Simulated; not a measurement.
# Stretching the linear Sc chain, part 2 of 3

Wanted: energy, moment and open channels of the linear Sc chain from 12 % compression to 30 % stretch.

DFT PBE, plane waves, PAW; relaxation of a chain's period (the session's first sound run).

So far, absolute moment (μB): step 2 (relaxing the period) 1.72.

### Step 3. The chain at a fixed length, period over the relaxed period 0.88, k-mesh 1×1×31

This step: DFT PBE, plane waves, PAW; channels and complex bands of a perfect chain.

The period is set to 0.88 times the relaxed one: shorter bonds widen the bands.

The cell differs from the one that the last finished run ended in (c 2.942 → 2.589 Å).

File input.yaml:

```yaml
crystal:
  lattice:
    - [7.5, 0.0, 0.0]
    - [0.0, 7.5, 0.0]
    - [0.0, 0.0, 2.5892209424]
  atoms:
    - { symbol: Sc, position: [0.5, 0.5, 0.0], spin: 1.06 }
magnetization:
  spin_polarized: true
kpoints:
  mp_grid: { grid: [1, 1, 31] }
scf:
  occupations: { method: fermi_dirac, width: 0.05 }
hamiltonian:
  xc: pbe
output:
  transmission:
    e_range: [-2, 2]
    de: 0.035
    kmesh: [1, 1]
    reduced_basis: true
    leads: [[0, 0]]
  stress: true
```

On the command line:

```console
$ dft run input.yaml --threads 4 --pin off --max-ram 8192MiB --backend cpu --events-out ev --progress --plain --runs-dir out
```

Numbers of over 12 decimals in the logs are rounded to 6 here.

The program printed:

```text
Warning: where an SCF of this run starts from atoms to list the orders of its open shells, Sc (site 0, from 0) starts with 1.00 μB on its 3d shell, in the place of the 1.06 μB that the deck gives it: its open shells can hold no more by Hund's first rule. To start from spheres of the given moment, type scf.initial_density.shell_occupations: []
[...]
Crystal: 1 atoms, lattice volume = 145.644 Å³
Basis set: ecut = 420 eV, 2857 PW (Γ)
Bands: 11, of which v1, the nominal top of the filled ones, is band 6 counted from 1 (5 counted from 0)
Symmetry: 16 space group operations
[...]
k-points: 16 of 31
[...]
Starting moments: Σ|m| = 1.06 μB on 1 of 1 site
[...]
SCF iter   1: F=—  HF=-2132.505219 eV  |F-HF|=—  |Δ(HF+E_count)|=         —  Δρ=2.06e-2 (↑1.36e-2 ↓2.06e-2)  dr2=2.07e0  dr2_m=1.74e-1  M=0.361 μB ∫|m|=0.361 μB  β_m=0.30  ethr=3.10e-3  ⟨swp⟩=4.6  Hψ=2079  notcnv=0
[...]
SCF iter  13: F=-2132.848356 eV  HF=-2132.848356 eV  |F-HF|=1.82e-12  |Δ(HF+E_count)|=  1.34e-10  Δρ=2.98e-8 (↑2.98e-8 ↓2.85e-8)  dr2=3.92e-12  dr2_m=5.82e-13  M=-0.000 μB ∫|m|=0.000 μB  ethr=1.00e-12  ⟨swp⟩=2.6  Hψ=1262  notcnv=0
SCF 1 converged in 13 iterations: F = -2132.848356 eV  dr2 = 3.92e-12
[...]
WARN: the starting moments were not kept: the SCF closed with an absolute magnetisation of 7.1e-6 μB, where they sum to 1.06 μB in size (1 site). That is at most 0.1 of that sum. Measured as dr2_m measures the in/out step, that magnetisation stands 1.0e-11 eV from none, at or under the dr2_threshold of 1.0e-7 eV: it is no larger than a step whose dr2_m would equal this threshold. The system may hold no moment; this S [...]
transmission: 8 of 48 steps passed
transmission: 12 of 48 steps passed
[...]
transmission: 48 of 48 steps passed
SCF converged after 13 iterations
Magnetization: -0.0000 μB (5.5000 up, 5.5000 down)
Absolute magnetization: 0.0000 μB (∫|ρ↑−ρ↓|, with the PAW one-centre terms)
[...]
Per-site moments (μB) at R_I (Å): [(-3.7622566657712305e-6, 1.06805363874)]
Free energy (F): -2132.848356 eV
[...]
Internal energy: -2132.828556 eV  (E = F + TS)
E sigma→0 (E₀):  -2132.838456 eV
Entropy (-TS):   -0.019800 eV (-19.800 meV/atom)
Fermi energy:    -0.754050 eV
[...]
--- Stress (GPa, compression-positive) ---
       -0.474636       0.000000       0.000000
        0.000000      -0.474636       0.000000
        0.000000       0.000000       1.177603
  P = ⅓ Tr σ = 0.0761 GPa (0.761 kbar)
--- Band table (eV; the first three rows and the last of 32) ---
  k-point 0 ↑: bands = [... 2 lower, -29.4398, -28.1114, -3.2318, -1.0652, -0.3220, -0.1833, 0.2522, 0.2522, ... 1 higher]
  k-point 1 ↑: bands = [... 2 lower, -29.4378, -28.1280, -3.1953, -1.0328, -0.3083, -0.1709, 0.2512, 0.2512, ... 1 higher]
  k-point 2 ↑: bands = [... 2 lower, -29.4320, -28.1770, -3.0874, -0.9354, -0.2676, -0.1341, 0.2454, 0.2454, ... 1 higher]
  k-point 15 ↓: bands = [... 2 lower, -29.2450, -29.2450, -1.2808, -1.2808, 1.2060, 1.2163, 1.6162, 2.4193, ... 1 higher]
--- Transmission ---
  basis      : 497 plane waves across, 4 finite elements along
  points     : 1, standing for a mesh of 1 x 1
  filling    : by the input's occupations and mesh, since the crystals that have channels conduct as metals do. If one of these is a semiconductor, that mesh has misplaced its level
  energies   : 115 from -2.000000 to 1.990000 eV about the Fermi level, 0.035000 eV apart; the leads are filled to 0.000000 eV, and channels, transmission and decay are at -0.005000 eV
  crystal 0  : Sc1, at the sites [0, 0], period 2.5892 Å: whole cells are its period
    offset         : up to 0.0000 Å between an atom of the period and one for which it stands
    filled         : 3.3 meV under the level at which it is neutral
    channels       : 4.000000e0 up, 4.000000e0 down
    conductance    : 5.5097e14 S/m² at 300 K; may be off by some 0.0 % by where its bands' edges are placed, 0.0 % from the distance to neutral
```

It took 23 s on 4 threads of Arm Neoverse V2, shared host; peak memory 0.52 GiB; 78 s of CPU time.

The column dr2 measures how far the density is from self-consistency, as an energy; F and HF (Harris–Foulkes) agree once it is small.

Numbers from this step:

```yaml
energy_at_zero_smearing: -2132.8385 eV
channels_at_the_energy_nearest_the_fermi_level_spin_up: 4
channels_at_the_energy_nearest_the_fermi_level_spin_down: 4
conductance_of_the_lead_as_this_run_defines_it: 4.000 G₀
band_gap: 0 eV
```

Table of open channels of the lead by energy, zero at the Fermi level:

```tsv
energy (eV)	spin up	spin down
-2.000	1	1
-1.895	1	1
-1.790	1	1
-1.685	1	1
-1.615	1	1
-1.510	1	1
-1.405	1	1
-1.300	1	1
-1.195	1	1
-1.090	1	1
-0.985	1	1
-0.915	1	1
-0.810	1	1
-0.705	1	1
-0.600	1	1
-0.495	3	3
-0.390	3	3
-0.285	4	4
-0.215	4	4
-0.110	4	4
-0.005	4	4
0.100	4	4
0.205	4	4
0.310	4	4
0.415	4	4
0.485	5	5
0.590	6	6
0.695	6	6
0.800	6	6
0.905	6	6
1.010	4	4
1.115	4	4
1.185	4	4
1.290	4	4
1.395	4	4
1.500	4	4
1.605	4	4
1.710	4	4
1.815	4	4
1.885	4	4
```

At the computed energy nearest the Fermi level there are 4 spin-up and 4 spin-down channels, and the thermal average gives 4.00 G₀.

### Step 4. At a set period, period over the relaxed period 0.92, k-mesh 1×1×30

The period is set to 0.92 times the relaxed one: shorter bonds widen the bands.

The cell differs from the one that the last finished run ended in (c 2.589 → 2.707 Å).

input.yaml, as its differences from that of step 3:

```diff
@@ -4,3 +4,3 @@
     - [0.0, 7.5, 0.0]
-    - [0.0, 0.0, 2.5892209424]
+    - [0.0, 0.0, 2.7069128034]
   atoms:
@@ -10,3 +10,3 @@
 kpoints:
-  mp_grid: { grid: [1, 1, 31] }
+  mp_grid: { grid: [1, 1, 30] }
 scf:
```

The program printed:

```text
[...]
Crystal: 1 atoms, lattice volume = 152.264 Å³
Basis set: ecut = 420 eV, 3033 PW (Γ)
Bands: 11, of which v1, the nominal top of the filled ones, is band 6 counted from 1 (5 counted from 0)
Symmetry: 16 space group operations
[...]
k-points: 16 of 30
[...]
--- Transmission ---
  basis      : 497 plane waves across, 4 finite elements along
  points     : 1, standing for a mesh of 1 x 1
[...]
crystal 0  : Sc1, at the sites [0, 0], period 2.7069 Å: whole cells are its period
[...]
filled         : 8.0 meV over the level at which it is neutral
    channels       : 4.000000e0 up, 4.000000e0 down
[...]
[key lines of the parts left out:]
SCF converged after 18 iterations
Magnetization: -0.0000 μB (5.5000 up, 5.5000 down)
Free energy (F): -2132.877167 eV
Fermi energy:    -0.764190 eV
P = ⅓ Tr σ = -0.2143 GPa (-2.143 kbar)
```

It took 21 s on 4 threads; peak memory 0.51 GiB; 72 s of CPU time.

At the computed energy nearest the Fermi level there are 4 spin-up and 4 spin-down channels, and the thermal average gives 4.00 G₀.

### Step 5. The chain at a fixed length, period over the relaxed period 0.96, k-mesh 1×1×29

The period is set to 0.96 times the relaxed one: shorter bonds widen the bands.

The cell differs from the one that the last finished run ended in (c 2.707 → 2.825 Å).

input.yaml, as its differences from that of step 4:

```diff
@@ -4,3 +4,3 @@
     - [0.0, 7.5, 0.0]
-    - [0.0, 0.0, 2.7069128034]
+    - [0.0, 0.0, 2.8246046644]
   atoms:
@@ -10,3 +10,3 @@
 kpoints:
-  mp_grid: { grid: [1, 1, 30] }
+  mp_grid: { grid: [1, 1, 29] }
 scf:
```

The program printed:

```text
[...]
Crystal: 1 atoms, lattice volume = 158.884 Å³
Basis set: ecut = 420 eV, 3129 PW (Γ)
Bands: 11, of which v1, the nominal top of the filled ones, is band 6 counted from 1 (5 counted from 0)
Symmetry: 16 space group operations
[...]
k-points: 15 of 29
[...]
--- Transmission ---
  basis      : 497 plane waves across, 4 finite elements along
  points     : 1, standing for a mesh of 1 x 1
[...]
crystal 0  : Sc1, at the sites [0, 0], period 2.8246 Å: whole cells are its period
[...]
filled         : 1.2 meV over the level at which it is neutral
    channels       : 5.000000e0 up, 1.000000e0 down
[...]
[key lines of the parts left out:]
SCF converged after 14 iterations
Magnetization: 1.8119 μB (6.4060 up, 4.5940 down)
Free energy (F): -2132.933593 eV
Fermi energy:    -0.866959 eV
P = ⅓ Tr σ = -0.0067 GPa (-0.067 kbar)
```

It took 18 s on 4 threads; peak memory 0.51 GiB.

At the computed energy nearest the Fermi level there are 5 spin-up and 1 spin-down channels, and the thermal average gives 2.88 G₀.

Between step 3 and this run (period over the relaxed period 0.96 and k-mesh 1×1×29) the value for the conductance of the lead as this run defines it moves from 4.00 G₀ to 2.88 G₀ (-28 %).

### Step 6. The chain at a fixed length, period over the relaxed period 1, k-mesh 1×1×28

The period is set to 1.0 times the relaxed one, as the point of reference.

input.yaml, as its differences from that of step 5:

```diff
@@ -4,3 +4,3 @@
     - [0.0, 7.5, 0.0]
-    - [0.0, 0.0, 2.8246046644]
+    - [0.0, 0.0, 2.9422965254]
   atoms:
@@ -10,3 +10,3 @@
 kpoints:
-  mp_grid: { grid: [1, 1, 29] }
+  mp_grid: { grid: [1, 1, 28] }
 scf:
```

The program printed:

```text
[...]
Crystal: 1 atoms, lattice volume = 165.504 Å³
Basis set: ecut = 420 eV, 3265 PW (Γ)
Bands: 11, of which v1, the nominal top of the filled ones, is band 6 counted from 1 (5 counted from 0)
Symmetry: 16 space group operations
[...]
k-points: 15 of 28
[...]
--- Transmission ---
  basis      : 497 plane waves across, 4 finite elements along
  points     : 1, standing for a mesh of 1 x 1
[...]
crystal 0  : Sc1, at the sites [0, 0], period 2.9423 Å: whole cells are its period
[...]
filled         : 2.0 meV under the level at which it is neutral
    channels       : 5.000000e0 up, 1.000000e0 down
[...]
[key lines of the parts left out:]
SCF converged after 11 iterations
Magnetization: 1.7628 μB (6.3814 up, 4.6186 down)
Free energy (F): -2132.949181 eV
Fermi energy:    -0.928846 eV
P = ⅓ Tr σ = -0.2988 GPa (-2.988 kbar)
```

Elapsed: 16 s, on 4 threads; peak memory 0.48 GiB; 57 s of CPU time.

At the computed energy nearest the Fermi level there are 5 spin-up and 1 spin-down channels, and the thermal average gives 2.79 G₀.

Between step 3 and this run (period over the relaxed period 1 and k-mesh 1×1×28) the value for the conductance of the lead as this run defines it moves from 4.00 G₀ to 2.79 G₀ (-30 %).

### Step 7. The chain at a fixed length, period over the relaxed period 1.04, k-mesh 1×1×27

The period is set to 1.04 times the relaxed one: longer bonds narrow the bands.

The cell differs from the one that the last finished run ended in (c 2.942 → 3.060 Å).

input.yaml, as its differences from that of step 6:

```diff
@@ -4,3 +4,3 @@
     - [0.0, 7.5, 0.0]
-    - [0.0, 0.0, 2.9422965254]
+    - [0.0, 0.0, 3.0599883865]
   atoms:
@@ -10,3 +10,3 @@
 kpoints:
-  mp_grid: { grid: [1, 1, 28] }
+  mp_grid: { grid: [1, 1, 27] }
 scf:
```

The program printed:

```text
[...]
Crystal: 1 atoms, lattice volume = 172.124 Å³
Basis set: ecut = 420 eV, 3363 PW (Γ)
Bands: 11, of which v1, the nominal top of the filled ones, is band 6 counted from 1 (5 counted from 0)
Symmetry: 16 space group operations
[...]
k-points: 14 of 27
[...]
--- Transmission ---
  basis      : 497 plane waves across, 4 finite elements along
  points     : 1, standing for a mesh of 1 x 1
[...]
crystal 0  : Sc1, at the sites [0, 0], period 3.0600 Å: whole cells are its period
[...]
filled         : 3.5 meV under the level at which it is neutral
    channels       : 4.000000e0 up, 1.000000e0 down
[...]
[key lines of the parts left out:]
SCF converged after 11 iterations
Magnetization: 1.7121 μB (6.3560 up, 4.6440 down)
Free energy (F): -2132.932244 eV
Fermi energy:    -0.993843 eV
P = ⅓ Tr σ = -0.5268 GPa (-5.268 kbar)
```

Run time: 14 s. Hardware: 4 threads; peak memory 0.45 GiB.

At the computed energy nearest the Fermi level there are 4 spin-up and 1 spin-down channels, and the thermal average gives 2.73 G₀. The change of length costs 0.018 eV a cell and leaves an absolute moment of 1.71 μB a cell.

For the conductance of the lead as this run defines it, step 3 gave 4.00 G₀; this run, with period over the relaxed period 1.04 and k-mesh 1×1×27, gives 2.73 G₀ (-32 %).

### Step 8. At a set period, period over the relaxed period 1.08, k-mesh 1×1×26

The period is set to 1.08 times the relaxed one: longer bonds narrow the bands.

The cell differs from the one that the last finished run ended in (c 3.060 → 3.178 Å).

input.yaml, as its differences from that of step 7:

```diff
@@ -4,3 +4,3 @@
     - [0.0, 7.5, 0.0]
-    - [0.0, 0.0, 3.0599883865]
+    - [0.0, 0.0, 3.1776802475]
   atoms:
@@ -10,3 +10,3 @@
 kpoints:
-  mp_grid: { grid: [1, 1, 27] }
+  mp_grid: { grid: [1, 1, 26] }
 scf:
```

The program printed:

```text
[...]
Crystal: 1 atoms, lattice volume = 178.745 Å³
Basis set: ecut = 420 eV, 3523 PW (Γ)
Bands: 11, of which v1, the nominal top of the filled ones, is band 6 counted from 1 (5 counted from 0)
Symmetry: 16 space group operations
[...]
k-points: 14 of 26
[...]
--- Transmission ---
  basis      : 497 plane waves across, 4 finite elements along
  points     : 1, standing for a mesh of 1 x 1
[...]
crystal 0  : Sc1, at the sites [0, 0], period 3.1777 Å: whole cells are its period
[...]
filled         : 4.6 meV under the level at which it is neutral
    channels       : 4.000000e0 up, 1.000000e0 down
[...]
[key lines of the parts left out:]
SCF converged after 10 iterations
Magnetization: 1.6682 μB (6.3341 up, 4.6659 down)
Free energy (F): -2132.890523 eV
Fermi energy:    -1.062705 eV
P = ⅓ Tr σ = -0.6938 GPa (-6.938 kbar)
```

It took 14 s on 4 threads; peak memory 0.44 GiB; 49 s of CPU time.

At the computed energy nearest the Fermi level there are 4 spin-up and 1 spin-down channels, and the thermal average gives 2.72 G₀. The change of length costs 0.060 eV a cell and leaves an absolute moment of 1.67 μB a cell.

Between step 3 and this run (period over the relaxed period 1.08 and k-mesh 1×1×26) the value for the conductance of the lead as this run defines it moves from 4.00 G₀ to 2.72 G₀ (-32 %).

### Step 9. At a set period, period over the relaxed period 1.13, k-mesh 1×1×25

The period is set to 1.13 times the relaxed one: longer bonds narrow the bands.

The cell differs from the one that the last finished run ended in (c 3.178 → 3.325 Å).

input.yaml, as its differences from that of step 8:

```diff
@@ -4,3 +4,3 @@
     - [0.0, 7.5, 0.0]
-    - [0.0, 0.0, 3.1776802475]
+    - [0.0, 0.0, 3.3247950738]
   atoms:
@@ -10,3 +10,3 @@
 kpoints:
-  mp_grid: { grid: [1, 1, 26] }
+  mp_grid: { grid: [1, 1, 25] }
 scf:
```

The program printed:

```text
[...]
Crystal: 1 atoms, lattice volume = 187.020 Å³
Basis set: ecut = 420 eV, 3691 PW (Γ)
Bands: 11, of which v1, the nominal top of the filled ones, is band 6 counted from 1 (5 counted from 0)
Symmetry: 16 space group operations
[...]
k-points: 13 of 25
[...]
--- Transmission ---
  basis      : 497 plane waves across, 5 finite elements along
  points     : 1, standing for a mesh of 1 x 1
[...]
crystal 0  : Sc1, at the sites [0, 0], period 3.3248 Å: whole cells are its period
[...]
filled         : 3.4 meV under the level at which it is neutral
    channels       : 4.000000e0 up, 1.000000e0 down
[...]
[key lines of the parts left out:]
SCF converged after 11 iterations
Magnetization: 1.6181 μB (6.3091 up, 4.6909 down)
Free energy (F): -2132.813494 eV
Fermi energy:    -1.149375 eV
P = ⅓ Tr σ = -0.8242 GPa (-8.242 kbar)
```

Elapsed: 23 s, on 4 threads; peak memory 0.46 GiB.

Open channels of the lead against energy, zero at the Fermi level:

```tsv
energy (eV)	spin up	spin down
-2.000	1	0
-1.895	1	1
-1.790	1	1
-1.685	1	1
-1.615	1	1
-1.510	1	1
-1.405	1	1
-1.300	1	1
-1.195	1	1
-1.090	1	1
-0.985	1	1
-0.915	1	1
-0.810	1	1
-0.705	1	1
-0.600	1	1
-0.495	3	1
-0.390	3	1
-0.285	3	1
-0.215	3	1
-0.110	4	1
-0.005	4	1
0.100	5	1
0.205	6	1
0.310	6	1
0.415	6	1
0.485	5	2
0.590	4	2
0.695	4	5
0.800	4	6
0.905	2	6
1.010	0	6
1.115	0	5
1.185	2	3
1.290	2	3
1.395	2	3
1.500	2	3
1.605	2	2
1.710	2	0
1.815	2	0
1.885	2	0
```

At the computed energy nearest the Fermi level there are 4 spin-up and 1 spin-down channels, and the thermal average gives 2.75 G₀. The change of length costs 0.139 eV a cell and leaves an absolute moment of 1.62 μB a cell.

### Step 10. The chain at a fixed length, period over the relaxed period 1.2, k-mesh 1×1×23

The period is set to 1.2 times the relaxed one: longer bonds narrow the bands.

The cell differs from the one that the last finished run ended in (c 3.325 → 3.531 Å).

input.yaml, as its differences from that of step 9:

```diff
@@ -4,3 +4,3 @@
     - [0.0, 7.5, 0.0]
-    - [0.0, 0.0, 3.3247950738]
+    - [0.0, 0.0, 3.5307558305]
   atoms:
@@ -10,3 +10,3 @@
 kpoints:
-  mp_grid: { grid: [1, 1, 25] }
+  mp_grid: { grid: [1, 1, 23] }
 scf:
```

The program printed:

```text
[...]
Crystal: 1 atoms, lattice volume = 198.605 Å³
Basis set: ecut = 420 eV, 3859 PW (Γ)
Bands: 11, of which v1, the nominal top of the filled ones, is band 6 counted from 1 (5 counted from 0)
Symmetry: 16 space group operations
[...]
k-points: 12 of 23
[...]
--- Transmission ---
  basis      : 497 plane waves across, 5 finite elements along
  points     : 1, standing for a mesh of 1 x 1
[...]
crystal 0  : Sc1, at the sites [0, 0], period 3.5308 Å: whole cells are its period
[...]
filled         : 6.1 meV under the level at which it is neutral
    channels       : 5.000000e0 up, 1.000000e0 down
[...]
[key lines of the parts left out:]
SCF converged after 12 iterations
Magnetization: 1.5241 μB (6.2620 up, 4.7380 down)
Free energy (F): -2132.681240 eV
Fermi energy:    -1.253376 eV
P = ⅓ Tr σ = -0.8650 GPa (-8.650 kbar)
```

Elapsed: 22 s, on 4 threads; peak memory 0.47 GiB; 72 s of CPU time.

At the computed energy nearest the Fermi level there are 5 spin-up and 1 spin-down channels, and the thermal average gives 2.73 G₀. The change of length costs 0.276 eV a cell and leaves an absolute moment of 1.52 μB a cell.

For the conductance of the lead as this run defines it, step 3 gave 4.00 G₀; this run, with period over the relaxed period 1.2 and k-mesh 1×1×23, gives 2.73 G₀ (-32 %).

(Part 2 of 3 ends here.)

[Logs are printed without paths, hosts, clocks, repeated set-up lines and the standing remarks that a program may print on its own settings, such as how far it seeks lower states.]

[Hosts, paths, dates, database ids (printed as entryN), source tags and the programs' standing remarks are cut or masked in the printed files.]
